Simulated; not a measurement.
```json
{"subject": "Simulated STM of Ta2CF2 MXene, 2 layers, AB", "lattice_ang": [[3.1744, -0.0, -0.0], [-1.5872, 2.7491, -0.0], [0.0, 0.0, 29.8252]], "atoms": [["F", 0.3333, 0.6667, 0.285], ["Ta", 0.6667, 0.3333, 0.3324], ["C", 0.0, 0.0, 0.3693], ["Ta", 0.3333, 0.6667, 0.4062], ["F", 0.6667, 0.3333, 0.4532], ["F", 0.6667, 0.3333, 0.5468], ["Ta", 0.0, 0.0, 0.5938], ["C", 0.3333, 0.6667, 0.6307], ["Ta", 0.6667, 0.3333, 0.6676], ["F", 0.0, 0.0, 0.715]], "method": "plane-wave DFT, PBE-D3(BJ), built-in PAW; Tersoff-Hamann images (and 1 further level or step)", "program": "unnamed code", "settings_of_one_run": "cutoff 600 eV, 24×24×1 k-mesh, Fermi-Dirac occupations, smearing width 0.05 eV, surface Ta2CF2 MXene, 2 layers, AB, biases (-1, -1.5, -2.5, 1, 1.5, 2.5) V, heights (3, 4.5) Å", "cost": "4 runs, 15 min in all on 2 threads of Arm Neoverse N1, shared host (the runs of this entry)", "notes": "The program’s warnings: xc potential rough in thin density. The main runs have no spin polarisation; a magnetic state could lie lower and would change these results. Spin-orbit coupling is left out, which matters for the bands of elements this heavy. The MXene’s terminations sit over the metal atoms of its far layer; the site over carbon or nitrogen, which some compounds prefer, was not run.", "results": {"work_function": "3.83 eV", "filled_states_sample_bias_minus_1_v_setpoint_the_mean_density_at_3_a": "corrugation 0.26 Å, highest over F", "filled_states_sample_bias_minus_1_v_setpoint_the_mean_density_at_4p5_a": "corrugation 0.075 Å, highest over F", "filled_states_sample_bias_minus_1p5_v_setpoint_the_mean_density_at_3_a": "corrugation 0.26 Å, highest over F", "filled_states_sample_bias_minus_1p5_v_setpoint_the_mean_density_at_4p5_a": "corrugation 0.078 Å, highest over F", "filled_states_sample_bias_minus_2p5_v_setpoint_the_mean_density_at_3_a": "corrugation 0.28 Å, highest over F", "filled_states_sample_bias_minus_2p5_v_setpoint_the_mean_density_at_4p5_a": "corrugation 0.079 Å, highest over F", "empty_states_sample_bias_plus_1_v_setpoint_the_mean_density_at_3_a": "corrugation 0.044 Å, highest over F", "empty_states_sample_bias_plus_1_v_setpoint_the_mean_density_at_4p5_a": "corrugation 0.014 Å, highest over F", "empty_states_sample_bias_plus_1p5_v_setpoint_the_mean_density_at_3_a": "corrugation 0.030 Å, highest over F", "empty_states_sample_bias_plus_1p5_v_setpoint_the_mean_density_at_4p5_a": "corrugation 0.013 Å, highest over F", "empty_states_sample_bias_plus_2p5_v_setpoint_the_mean_density_at_3_a": "corrugation 0.025 Å, highest over F", "empty_states_sample_bias_plus_2p5_v_setpoint_the_mean_density_at_4p5_a": "corrugation 0.012 Å, highest over F"}}
```

[Logs are printed without paths, hosts, clocks, repeated set-up lines and the standing remarks that a program may print on its own settings, such as how far it seeks lower states.]

[Hosts, paths, dates, database ids (printed as entryN), source tags and the programs' standing remarks are cut or masked in the printed files.]
